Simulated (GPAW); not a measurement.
# Ballistic transport through a Ti chain with two Al atoms in line, cheap and dear, part 2 of 2

How well does a Ti chain with two Al atoms in line conduct at low bias, and how far do basis and functional move the answer?

GPAW 26.7.0; GPAW LCAO, PAW setups; Landauer transmission from Green's functions with principal layers (ASE), zero bias.

So far, transmission at the Fermi level (one spin): step 2 (GPAW, dzp, PBE, GPAW) 2.53; step 3 (basis szp(dzp), PBE, GPAW) 2.53; step 4 (basis sz(dzp), PBE, GPAW) 2.53; step 5 (LDA) 2.57.

## (8) Temperature 150

Temperature enters only through the Fermi window.

This step: GPAW LCAO, PAW setups; Landauer transmission from Green's functions with principal layers (ASE), zero bias (GPAW 26.7.0).

Contents of run.py:

```python
import json
import numpy as np
from ase import Atoms
from ase.transport.calculators import TransportCalculator
from gpaw import GPAW, FermiDirac
from gpaw.lcao.tools import get_lcao_hamiltonian
from scipy.linalg import eigh

# The junction with lead layers at both ends, along the third cell vector
device = Atoms(
    ['Ti', 'Ti', 'Ti', 'Ti', 'Ti', 'Ti', 'Ti', 'Al', 'Al', 'Ti', 'Ti', 'Ti', 'Ti', 'Ti', 'Ti', 'Ti'],
    positions=[
        [4.50000, 4.50000, 1.15000],
        [4.50000, 4.50000, 3.45000],
        [4.50000, 4.50000, 5.75000],
        [4.50000, 4.50000, 8.05000],
        [4.50000, 4.50000, 10.35000],
        [4.50000, 4.50000, 12.65000],
        [4.50000, 4.50000, 14.95000],
        [4.50000, 4.50000, 17.29370],
        [4.50000, 4.50000, 19.69370],
        [4.50000, 4.50000, 22.03740],
        [4.50000, 4.50000, 24.33740],
        [4.50000, 4.50000, 26.63740],
        [4.50000, 4.50000, 28.93740],
        [4.50000, 4.50000, 31.23740],
        [4.50000, 4.50000, 33.53740],
        [4.50000, 4.50000, 35.83740]],
    cell=[[9.0, 0.0, 0.0], [0.0, 9.0, 0.0], [0.0, 0.0, 36.9874]],
    pbc=True)

# One principal layer of the lead: the first 5 atoms of the device
lead = Atoms(
    ['Ti', 'Ti', 'Ti', 'Ti', 'Ti'],
    positions=[
        [4.50000, 4.50000, 1.15000],
        [4.50000, 4.50000, 3.45000],
        [4.50000, 4.50000, 5.75000],
        [4.50000, 4.50000, 8.05000],
        [4.50000, 4.50000, 10.35000]],
    cell=[[9.0, 0.0, 0.0], [0.0, 9.0, 0.0], [0.0, 0.0, 11.5]],
    pbc=True)

settings = dict(mode='lcao', basis='dzp', xc='PBE', h=0.2,
                occupations=FermiDirac(0.1), maxiter=250,
                mixer=dict(beta=0.1, nmaxold=8, weight=100.0),
                convergence=dict(density=0.0001))
energies = np.arange(-2, 2 + 1e-9, 0.05)
eta = 0.0001
n1, n2 = 1, 1
# k and -k transmit alike, so half of the mesh across the current serves
mesh = [(i, j) for i in range(n1) for j in range(n2) if (i, j) <= (-i % n1, -j % n2)]
weights = np.array([1 if (i, j) == (-i % n1, -j % n2) else 2 for i, j in mesh]) / (n1 * n2)

# [... helper functions left out ...]
fermi_lead = ground_state(lead, (1, 1, 10), 'lead.txt')
fermi_device = ground_state(device, (1, 1, 2), 'device.txt')
# [... loop over the mesh left out, but for ...]
        # Shift the lead onto the potential of the device's first layer
        shift = ((H[:, 0, 0] - H0[:, 0, 0]) / S0[0, 0]).real.mean()
# [...]
kT = 8.617333e-5 * 150
bias = [0.1, 0.2, 0.5, 1.0, 1.5, 2.0]
# [... integrals and printing left out ...]
```

Started as:

```
OMP_NUM_THREADS=1 OPENBLAS_NUM_THREADS=1 python run.py
```

Output:

```text
basis functions: device 432, principal layer 145
Fermi level: lead -2.0138 eV, device -2.1413 eV; lead shifted by -0.0029 eV
largest coupling past the next layer 1.94e-07 eV, largest misfit of the first layer 0.021 eV
  E-E_F (eV)   T (one spin)  [channel counts left out]
    -2.000    7.3584e-01
    -1.950    7.7158e-01
    -1.900    8.0504e-01
    -1.850    8.3597e-01
    -1.800    8.6411e-01
    -1.750    8.8932e-01
    -1.700    9.1154e-01
    -1.650    9.3080e-01
    -1.600    9.4725e-01
    -1.550    9.6106e-01
    -1.500    9.7245e-01
    -1.450    9.8163e-01
    -1.400    9.8878e-01
    -1.350    9.9421e-01
    -1.300    9.9737e-01
    -1.250    1.0005e+00
[...]
1.650    3.7972e-01
     1.700    3.7383e-01
     1.750    3.6812e-01
     1.800    3.6265e-01
     1.850    3.5748e-01
     1.900    3.4690e-01
     1.950    3.4851e-01
     2.000    3.4458e-01
conductance at 150 K: 2.5206 G0 a cell; thermopower -2.627 uV/K
current from the zero-bias T(E) at 0.1 V: 19.479 uA
current from the zero-bias T(E) at 0.2 V: 38.659 uA
current from the zero-bias T(E) at 0.5 V: 91.592 uA
current from the zero-bias T(E) at 1.0 V: 158.21 uA
current from the zero-bias T(E) at 1.5 V: 207.79 uA
current from the zero-bias T(E) at 2.0 V: 239.36 uA
```

Run time: 3.6 min. Hardware: 1 thread of Arm Neoverse V1, shared host; peak memory 1.4 GiB.

Numbers from this step:

| Item | Value |
| --- | --- |
| conductance | 2.521 G₀ |
| largest coupling past the next principal layer | 1.94e-7 eV |
| largest misfit of the first principal layer | 0.02099 eV |
| shift that aligns the lead | -0.002919 eV |
| transmission at the Fermi level (one spin) | 2.528 |

One spin. The transmission, zone mean by energy, zero at the Fermi level:

| energy (eV) | transmission, zone mean |
| --- | --- |
| -2.000 | 0.736 |
| -1.800 | 0.864 |
| -1.600 | 0.947 |
| -1.400 | 0.989 |
| -1.200 | 1.00 |
| -1.000 | 0.963 |
| -0.800 | 0.981 |
| -0.600 | 1.04 |
| -0.400 | 1.29 |
| -0.200 | 1.93 |
| 0.000 | 2.53 |
| 0.100 | 2.62 |
| 0.200 | 2.52 |
| 0.400 | 1.97 |
| 0.600 | 1.59 |
| 0.800 | 1.08 |
| 1.000 | 0.454 |
| 1.200 | 0.431 |
| 1.400 | 0.410 |
| 1.600 | 0.386 |
| 1.800 | 0.363 |
| 2.000 | 0.345 |

Not self-consistent under bias; the bias window is split evenly. Current through one cell, from the zero-bias transmission against bias:

| bias (V) | current through one cell, from the zero-bias transmission (μA) |
| --- | --- |
| 0.100 | 19.5 |
| 0.200 | 38.7 |
| 0.500 | 91.6 |
| 1.000 | 158 |
| 1.500 | 208 |
| 2.000 | 239 |

Table of transmission of the three most open eigenchannels by energy, zero at the Fermi level:

| energy (eV) | channel 1 | channel 2 | channel 3 |
| --- | --- | --- | --- |
| -2.00 | 0.736 | 2.2e-11 | 0 |
| -1.85 | 0.836 | 2.1e-11 | 0 |
| -1.70 | 0.912 | 1.9e-11 | 0 |
| -1.60 | 0.947 | 1.8e-11 | 0 |
| -1.45 | 0.982 | 1.6e-11 | 0 |
| -1.30 | 0.997 | 3.6e-5 | 3.6e-5 |
| -1.15 | 0.993 | 0.00523 | 0.00523 |
| -1.05 | 0.965 | 0.0126 | 0.0126 |
| -0.90 | 0.899 | 0.0342 | 0.0342 |
| -0.75 | 0.851 | 0.0697 | 0.0697 |
| -0.60 | 0.799 | 0.122 | 0.122 |
| -0.50 | 0.767 | 0.181 | 0.181 |
| -0.35 | 0.726 | 0.348 | 0.348 |
| -0.20 | 0.693 | 0.620 | 0.620 |
| -0.05 | 0.878 | 0.878 | 0.663 |
| 0.00 | 0.938 | 0.938 | 0.653 |
| 0.05 | 0.979 | 0.979 | 0.642 |
| 0.20 | 0.955 | 0.955 | 0.608 |
| 0.35 | 0.767 | 0.767 | 0.574 |
| 0.50 | 0.607 | 0.607 | 0.537 |
| 0.60 | 0.535 | 0.535 | 0.515 |
| 0.75 | 0.488 | 0.362 | 0.362 |
| 0.90 | 0.466 | 7.3e-5 | 9.6e-7 |
| 1.05 | 0.448 | 9.6e-5 | 9.1e-7 |
| 1.15 | 0.437 | 1.1e-4 | 7.7e-7 |
| 1.30 | 0.421 | 1.4e-4 | 5.9e-7 |
| 1.45 | 0.404 | 1.7e-4 | 1.9e-7 |
| 1.60 | 0.386 | 2.0e-4 | 5.0e-12 |
| 1.70 | 0.374 | 2.3e-4 | 3.5e-12 |
| 1.85 | 0.357 | 2.6e-4 | 1.7e-12 |
| 2.00 | 0.344 | 3.0e-4 | 0 |

With these changes, and at 150 K in place of 200 K, the conductance is 2.52 G₀ against 2.52 in the dzp run; T at the Fermi level, which temperature doesn't enter, is 2.53 against 2.53.

## (9) A second varied run

A last run, with other settings again.

run.py: that of step 8 with these lines changed.

```diff
@@ -44,3 +44,3 @@
 settings = dict(mode='lcao', basis='dzp', xc='PBE', h=0.2,
-                occupations=FermiDirac(0.1), maxiter=250,
+                occupations=FermiDirac(0.1), maxiter=60,
                 mixer=dict(beta=0.1, nmaxold=8, weight=100.0),
@@ -48,3 +48,3 @@
 energies = np.arange(-2, 2 + 1e-9, 0.05)
-eta = 0.0001
+eta = 0.2
 n1, n2 = 1, 1
@@ -61,3 +61,3 @@
 # [...]
-kT = 8.617333e-5 * 150
+kT = 8.617333e-5 * 200
 bias = [0.1, 0.2, 0.5, 1.0, 1.5, 2.0]
```

Output:

```text
basis functions: device 432, principal layer 145
Fermi level: lead -2.0138 eV, device -2.1413 eV; lead shifted by -0.0029 eV
largest coupling past the next layer 1.94e-07 eV, largest misfit of the first layer 0.021 eV
  E-E_F (eV)   T (one spin)  [channel counts left out]
    -2.000    1.2128e-02
    -1.950    1.5596e-02
    -1.900    1.9341e-02
    -1.850    2.3248e-02
    -1.800    2.7211e-02
    -1.750    3.1126e-02
    -1.700    3.4902e-02
    -1.650    3.8460e-02
    -1.600    4.1735e-02
    -1.550    4.4676e-02
    -1.500    4.7245e-02
    -1.450    4.9410e-02
    -1.400    5.1144e-02
    -1.350    5.2419e-02
    -1.300    5.3196e-02
    -1.250    5.3424e-02
[...]
1.650    3.5698e-02
     1.700    3.4968e-02
     1.750    3.4226e-02
     1.800    3.3482e-02
     1.850    3.2751e-02
     1.900    3.2048e-02
     1.950    3.1395e-02
     2.000    3.0811e-02
conductance at 200 K: 0.054644 G0 a cell; thermopower -1.978 uV/K
current from the zero-bias T(E) at 0.1 V: 0.42294 uA
current from the zero-bias T(E) at 0.2 V: 0.84325 uA
current from the zero-bias T(E) at 0.5 V: 2.0651 uA
current from the zero-bias T(E) at 1.0 V: 3.8918 uA
current from the zero-bias T(E) at 1.5 V: 5.4767 uA
current from the zero-bias T(E) at 2.0 V: 7.0572 uA
```

It took 3.3 min on 1 thread; peak memory 1.4 GiB.

The run finished. A setting was moved off its sound value on purpose, so it serves as a test and not as the result.

The fault put into the input: a broadening of tenths of an eV (eta = 0.2).

The two runs compared:

| quantity | this run | sound run | difference |
| --- | --- | --- | --- |
| conductance (G₀) | 0.054644 | 2.5172 | -2.46 |
| transmission at the Fermi level (one spin) | 0.054742 | 2.5282 | -2.47 |

One result that differs is the transmission at the Fermi level (one spin), 0.0547 against 2.53.

## (10) Outcome

```
conductance                                        : 2.52 G₀
transmission at the Fermi level, mean of the spins : 2.53
```

**Reading.** In the dzp basis the junction conducts 2.52 G₀ at 200 K, with T = 2.53 a spin at the Fermi level; the sz basis reaches that conductance within 10 %. At the Fermi level the three most open eigenchannels pass 0.94, 0.94 and 0.65. Measured against the first run (dzp), the nearest curve is that of dzp-LDA (r.m.s. 0.079) and the farthest that of sz (0.28). Over the compared runs wall time goes from 110 s (sz) to 216 s (dzp), on a shared host. The geometry was built from estimated bond lengths and not relaxed, so the numbers describe this model structure. The run had no spin polarisation, so a magnetic state, which chains and small molecules with open shells often have, wasn't tested. An evenly spaced straight chain is an idealisation: free chains tend to dimerise, zigzag or, where a band edge lies near the Fermi level, turn magnetic. The currents use the zero-bias T(E) throughout, which holds only while the bias is small against the distance to the nearest feature. The thermopower isn't quoted: it samples T(E) farther from the Fermi level than the conductance does, and the energy grid wasn't tested for it.

[Logs are printed without paths, hosts, clocks, repeated set-up lines and the standing remarks that a program may print on its own settings, such as how far it seeks lower states.]

[Hosts, paths, dates, database ids (printed as entryN), source tags and the programs' standing remarks are cut or masked in the printed files.]
